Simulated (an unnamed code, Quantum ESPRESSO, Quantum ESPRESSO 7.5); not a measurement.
**Ballistic transmission: Pb chain with one atom pushed 0.5 Å aside at constant bond length**

Wanted: the transmission near the Fermi level and the conductance of this junction: Pb chain with one atom pushed 0.5 Å aside at constant bond length.

Method: plane-wave DFT, LDA, GBRV ultrasoft pseudopotentials (cross-check by the unnamed code with PAW datasets), in Quantum ESPRESSO 7.5.

### 1. The starting structure

The cell holds 11 atoms: 11 Pb. Its edges and angles: a = 7.500 Å, b = 7.500 Å, c = 31.813 Å, α = 90.0°, β = 90.0°, γ = 90.0°. Regions: left lead, 5 atoms (5 Pb); channel, 1 atom (1 Pb); right lead, 5 atoms (5 Pb). Vacuum lies along a and b. The structure is stacked along c, and the current runs across the ab planes.

### 2. SCF with pw.x

One periodic cell holds a stretch of lead, the junction and more lead; the atoms stay as built.

scf.in reads:

```
&control
  prefix = 'scf'
  outdir = './out'
  pseudo_dir = './pseudo'
  calculation = 'scf'
  tprnfor = .true.
/
&system
  ibrav = 0
  nat = 11
  ntyp = 1
  ecutwfc = 34
  ecutrho = 170
  occupations = 'smearing'
  smearing = 'mv'
  degauss = 0.01
/
&electrons
  conv_thr = 1e-07
  mixing_beta = 0.25
  electron_maxstep = 120
  mixing_mode = 'local-TF'
/
ATOMIC_SPECIES
  Pb  207.2000  pb_lda_v1.uspp.F.UPF
CELL_PARAMETERS angstrom
  7.50000000000000 0.00000000000000 0.00000000000000
  0.00000000000000 7.50000000000000 0.00000000000000
  0.00000000000000 0.00000000000000 31.81314274283428
ATOMIC_POSITIONS crystal
  Pb  0.500000000000 0.500000000000 0.000000000000
  Pb  0.500000000000 0.500000000000 0.091157293809
  Pb  0.500000000000 0.500000000000 0.182314587618
  Pb  0.500000000000 0.500000000000 0.273471881427
  Pb  0.500000000000 0.500000000000 0.364629175236
  Pb  0.566666667000 0.500000000000 0.454421353095
  Pb  0.500000000000 0.500000000000 0.544213530954
  Pb  0.500000000000 0.500000000000 0.635370824764
  Pb  0.500000000000 0.500000000000 0.726528118573
  Pb  0.500000000000 0.500000000000 0.817685412382
  Pb  0.500000000000 0.500000000000 0.908842706191
K_POINTS automatic
  1 1 3 0 0 0
```

Launch:

```sh
> OMP_NUM_THREADS=1 mpirun -n 4 pw.x -nk 1 -in scf.in > scf.out
```

The log of the run:

```text
Program PWSCF v.7.5 starts
[citation notice left out]

     Parallel version (MPI & OpenMP), running on       4 processor cores
     Number of MPI processes:                 4
     Threads/MPI process:                     1

     MPI processes distributed on     1 nodes
[...]
Current dimensions of program PWSCF are:
     Max number of different atomic species (ntypx) = 10
     Max number of k-points (npk) =  40000
     Max angular momentum in pseudopotentials (lmaxx) =  4
     Message from routine setup:
     using ibrav=0 with symmetry is DISCOURAGED, use correct ibrav instead

     R & G space division:  proc/nbgrp/npool/nimage =       4
     Subspace diagonalization in iterative solution of the eigenvalue problem:
     a serial algorithm will be used

     Parallelization info
     --------------------
     sticks:   dense  smooth     PW     G-vecs:    dense   smooth      PW
     Min         677     544    138               112953    80862   10306
     Max         678     545    139               112972    80877   10319
     Sum        2709    2177    553               451837   323471   41249

     Using Slab Decomposition

     bravais-lattice index     =            0
     lattice parameter (alat)  =      14.1729  a.u.
     unit-cell volume          =   12076.0722 (a.u.)^3
     number of atoms/cell      =           11
     number of atomic types    =            1
     number of electrons       =       154.00
     number of Kohn-Sham states=           92
     kinetic-energy cutoff     =      34.0000  Ry
     charge density cutoff     =     170.0000  Ry
     scf convergence threshold =      1.0E-07
     mixing beta               =       0.2500
     number of iterations used =            8  local-TF  mixing
     Exchange-correlation= SLA  PZ   NOGX NOGC
                           (   1   1   0   0   0   0   0)

     celldm(1)=  14.172946  celldm(2)=   0.000000  celldm(3)=   0.000000
     celldm(4)=   0.000000  celldm(5)=   0.000000  celldm(6)=   0.000000

     crystal axes: (cart. coord. in units of alat)
               a(1) = (   1.000000   0.000000   0.000000 )
               a(2) = (   0.000000   1.000000   0.000000 )
               a(3) = (   0.000000   0.000000   4.241752 )

     reciprocal axes: (cart. coord. in units 2 pi/alat)
               b(1) = (  1.000000  0.000000  0.000000 )
               b(2) = (  0.000000  1.000000  0.000000 )
               b(3) = (  0.000000  0.000000  0.235752 )

     PseudoPot. # 1 for Pb read from file:
     ./pseudo/pb_lda_v1.uspp.F.UPF
     Pseudo is Ultrasoft + core correction, Zval = 14.0
     Generated by new atomic code, or converted to UPF format
     Using radial grid of  899 points,  6 beta functions with:
                l(1) =   0
                l(2) =   0
                l(3) =   1
                l(4) =   1
                l(5) =   2
                l(6) =   2
     Q(r) pseudized with  6 coefficients,  rinner =    1.000   1.000   1.000
                                                       1.000   1.000

     atomic species   valence    mass     pseudopotential
     Pb               14.00   207.20000     Pb( 1.00)

      2 Sym. Ops. (no inversion) found

   Cartesian axes

     site n.     atom                  positions (alat units)
         1        Pb     tau(   1) = (   0.5000000   0.5000000   0.0000000  )
         2        Pb     tau(   2) = (   0.5000000   0.5000000   0.3866667  )
         3        Pb     tau(   3) = (   0.5000000   0.5000000   0.7733333  )
         4        Pb     tau(   4) = (   0.5000000   0.5000000   1.1600000  )
         5        Pb     tau(   5) = (   0.5000000   0.5000000   1.5466667  )
         6        Pb     tau(   6) = (   0.5666667   0.5000000   1.9275428  )
         7        Pb     tau(   7) = (   0.5000000   0.5000000   2.3084190  )
         8        Pb     tau(   8) = (   0.5000000   0.5000000   2.6950857  )
         9        Pb     tau(   9) = (   0.5000000   0.5000000   3.0817524  )
        10        Pb     tau(  10) = (   0.5000000   0.5000000   3.4684190  )
        11        Pb     tau(  11) = (   0.5000000   0.5000000   3.8550857  )

     number of k points=     2  Marzari-Vanderbilt smearing, width (Ry)=  0.0100
                       cart. coord. in units 2pi/alat
        k(    1) = (   0.0000000   0.0000000   0.0000000), wk =   0.6666667
        k(    2) = (   0.0000000   0.0000000   0.0785839), wk =   1.3333333

     Dense  grid:   451837 G-vectors     FFT dimensions: (  60,  60, 250)

     Smooth grid:   323471 G-vectors     FFT dimensions: (  54,  54, 225)

     Estimated max dynamical RAM per process >     511.37 MB

     Estimated total dynamical RAM >       2.00 GB

     Check: negative core charge=   -0.000002

     Initial potential from superposition of free atoms

     starting charge     153.9803, renormalised to     154.0000

     negative rho (up, down):  1.700E-01 0.000E+00
     Starting wfcs are   99 randomized atomic wfcs

     total cpu time spent up to now is        2.0 secs

     per-process dynamical memory:   143.8 Mb

     Self-consistent Calculation

     iteration #  1     ecut=    34.00 Ry     beta= 0.25
     Davidson diagonalization with overlap
     ethr =  1.00E-02,  avg # of iterations =  2.0

     Threshold (ethr) on eigenvalues was too large:
     Diagonalizing with lowered threshold

     Davidson diagonalization with overlap
     ethr =  5.57E-05,  avg # of iterations =  4.5

     negative rho (up, down):  1.704E-01 0.000E+00

     total cpu time spent up to now is       11.9 secs

     total energy              =   -1803.00954665 Ry
     estimated scf accuracy    <       0.12064433 Ry

     iteration #  2     ecut=    34.00 Ry     beta= 0.25
[...]
negative rho (up, down):  1.765E-01 0.000E+00

[...]
total energy              =   -1802.96465523 Ry
     estimated scf accuracy    <       0.08670885 Ry

     iteration #  3     ecut=    34.00 Ry     beta= 0.25
[...]
negative rho (up, down):  1.753E-01 0.000E+00

[...]
total energy              =   -1802.97692582 Ry
     estimated scf accuracy    <       0.00566463 Ry

     iteration #  4     ecut=    34.00 Ry     beta= 0.25
[...]
negative rho (up, down):  1.767E-01 0.000E+00

[...]
total energy              =   -1802.97688609 Ry
     estimated scf accuracy    <       0.00420118 Ry

     iteration #  5     ecut=    34.00 Ry     beta= 0.25
[...]
negative rho (up, down):  1.780E-01 0.000E+00

[...]
total energy              =   -1802.97725973 Ry
     estimated scf accuracy    <       0.00068589 Ry

     iteration #  6     ecut=    34.00 Ry     beta= 0.25
[...]
negative rho (up, down):  1.797E-01 0.000E+00

[...]
total energy              =   -1802.97749250 Ry
     estimated scf accuracy    <       0.00024370 Ry

     iteration #  7     ecut=    34.00 Ry     beta= 0.25
[...]
negative rho (up, down):  1.803E-01 0.000E+00

[...]
total energy              =   -1802.97754981 Ry
     estimated scf accuracy    <       0.00002804 Ry

     iteration #  8     ecut=    34.00 Ry     beta= 0.25
[...]
negative rho (up, down):  1.808E-01 0.000E+00

[...]
total energy              =   -1802.97756765 Ry
     estimated scf accuracy    <       0.00001721 Ry

     iteration #  9     ecut=    34.00 Ry     beta= 0.25
[...]
negative rho (up, down):  1.809E-01 0.000E+00

[...]
total energy              =   -1802.97757029 Ry
     estimated scf accuracy    <       0.00000210 Ry

     iteration # 10     ecut=    34.00 Ry     beta= 0.25
[...]
negative rho (up, down):  1.811E-01 0.000E+00

[...]
total energy              =   -1802.97757169 Ry
     estimated scf accuracy    <       0.00000039 Ry

     iteration # 11     ecut=    34.00 Ry     beta= 0.25
[...]
negative rho (up, down):  1.811E-01 0.000E+00

[...]
End of self-consistent calculation

          k = 0.0000 0.0000 0.0000 ( 40383 PWs)   bands (ev):

   -18.9525 -18.8723 -18.8545 -18.6410 -18.6256 -18.4890 -18.4874 -18.4830
   -18.4689 -18.4242 -18.4218 -18.4214 -18.4102 -18.3475 -18.3447 -18.3179
   -18.3135 -18.2992 -18.2971 -18.2946 -18.2940 -18.2925 -18.2918 -18.2851
   -18.2824 -18.2800 -18.2785 -18.2695 -18.2694 -18.2680 -18.2669 -18.2593
   -18.2574 -18.2556 -18.2551 -18.2508 -18.2504 -18.2461 -18.2456 -18.2432
   -18.2427 -18.1798 -18.1772 -18.1728 -18.1650 -18.1006 -18.0817 -18.0800
   -18.0770 -18.0458 -18.0434 -17.9861 -17.9629 -17.8262 -17.8104 -11.0908
   -10.9509 -10.9439 -10.5069 -10.5043  -9.7370  -9.7360  -8.6443  -8.6387
    -7.4654  -7.4539  -3.5271  -3.4905  -2.1971  -2.1934  -2.0421  -2.0226
    -2.0194  -2.0163  -1.6258  -1.6238  -1.4983  -1.4978  -1.3854  -1.3225
    -0.6904  -0.6902  -0.6804  -0.6771   0.2360   0.2755   0.2976   0.2995
     1.0028   1.1106   1.1657   1.1720

          k = 0.0000 0.0000 0.0786 ( 40456 PWs)   bands (ev):

   -18.9437 -18.9104 -18.7994 -18.7203 -18.5431 -18.4959 -18.4875 -18.4732
   -18.4633 -18.4539 -18.4511 -18.4118 -18.3898 -18.3731 -18.3529 -18.3245
   -18.2983 -18.2979 -18.2956 -18.2953 -18.2941 -18.2919 -18.2875 -18.2862
   -18.2854 -18.2831 -18.2756 -18.2747 -18.2707 -18.2672 -18.2620 -18.2589
   -18.2588 -18.2566 -18.2500 -18.2477 -18.2469 -18.2460 -18.2432 -18.2423
   -18.2191 -18.2173 -18.1903 -18.1413 -18.1301 -18.1167 -18.1082 -18.0687
   -18.0605 -18.0527 -18.0476 -18.0335 -17.9105 -17.8553 -17.7983 -11.0753
   -11.0269 -10.8346 -10.6877 -10.2869 -10.0307  -9.4048  -9.0380  -8.2269
    -7.8174  -7.2361  -3.8185  -2.9861  -2.3696  -2.1771  -2.1513  -2.1170
    -2.0511  -1.8806  -1.8699  -1.7067  -1.6763  -1.2863  -1.2571  -0.9944
    -0.9867  -0.6852  -0.3726  -0.3084  -0.1227  -0.0400   0.3140   0.5955
     0.6290   0.9077   0.9299   1.2428

     the Fermi energy is    -1.5104 ev

!    total energy              =   -1802.97757182 Ry
     estimated scf accuracy    <       0.00000007 Ry
     smearing contrib. (-TS)   =       0.00281290 Ry
     internal energy E=F+TS    =   -1802.98038472 Ry

     The total energy is F=E-TS. E is the sum of the following terms:
     one-electron contribution =   -1564.68838641 Ry
     hartree contribution      =     829.93013086 Ry
     xc contribution           =    -692.78999196 Ry
     ewald contribution        =    -375.43213722 Ry

     convergence has been achieved in  11 iterations

     negative rho (up, down):  1.811E-01 0.000E+00

     Forces acting on atoms (cartesian axes, Ry/au):

     atom    1 type  1   force =    -0.00058056    0.00000000    0.00038424
     atom    2 type  1   force =     0.00185977    0.00000000   -0.00004546
     atom    3 type  1   force =    -0.00276524    0.00000000   -0.00040695
     atom    4 type  1   force =     0.00409785    0.00000000    0.00019819
     atom    5 type  1   force =    -0.00374751    0.00000000    0.00061056
     atom    6 type  1   force =     0.00232064    0.00000000   -0.00001781
     atom    7 type  1   force =    -0.00377871    0.00000000   -0.00060166
     atom    8 type  1   force =     0.00410479    0.00000000   -0.00019616
     atom    9 type  1   force =    -0.00277747    0.00000000    0.00037852
     atom   10 type  1   force =     0.00184408    0.00000000    0.00004069
     atom   11 type  1   force =    -0.00057765    0.00000000   -0.00034416

     Total force =     0.009572     Total SCF correction =     0.000379

[...]
=------------------------------------------------------------------------------=
   JOB DONE.
=------------------------------------------------------------------------------=
```

The job ended after 71 s (4 MPI ranks of Arm Neoverse V2, shared host; peak memory 1.9 GiB).

This step gave:

- free energy: -24530.7595 eV
- Fermi energy: -1.510 eV

The program's own clock; routines nest. Time by routine:

```csv
routine,wall time (s),calls
PWSCF,70.93,1
electrons,67.61,1
c_bands,47.87,12
cegterg,47.06,24
h_psi,29.39,140
fftw,23.83,13824
vloc_psi,21.49,140
sum_band,10.32,12
calbec,5.75,172
mix_rho,5.3,12
newd,4.27,12
h_psi:calbec,3.84,140
add_vuspsi,3.82,140
s_psi,3.81,140
```

The run needed 11 iterations to bring the estimated error under 1e-07 Ry; the largest force on any atom, held or free, is 0.11 eV/Å.

(Continued in part 2 of 4.)

[Logs are printed without paths, hosts, clocks, repeated set-up lines and the standing remarks that a program may print on its own settings, such as how far it seeks lower states.]

[Hosts, paths, dates, database ids (printed as entryN), source tags and the programs' standing remarks are cut or masked in the printed files.]

[Maps of the electrostatic potential energy from the unnamed code leave out the sawtooth potential of an applied field or a dipole correction, so their vacuum need not be flat; planar profiles and work functions include it.]
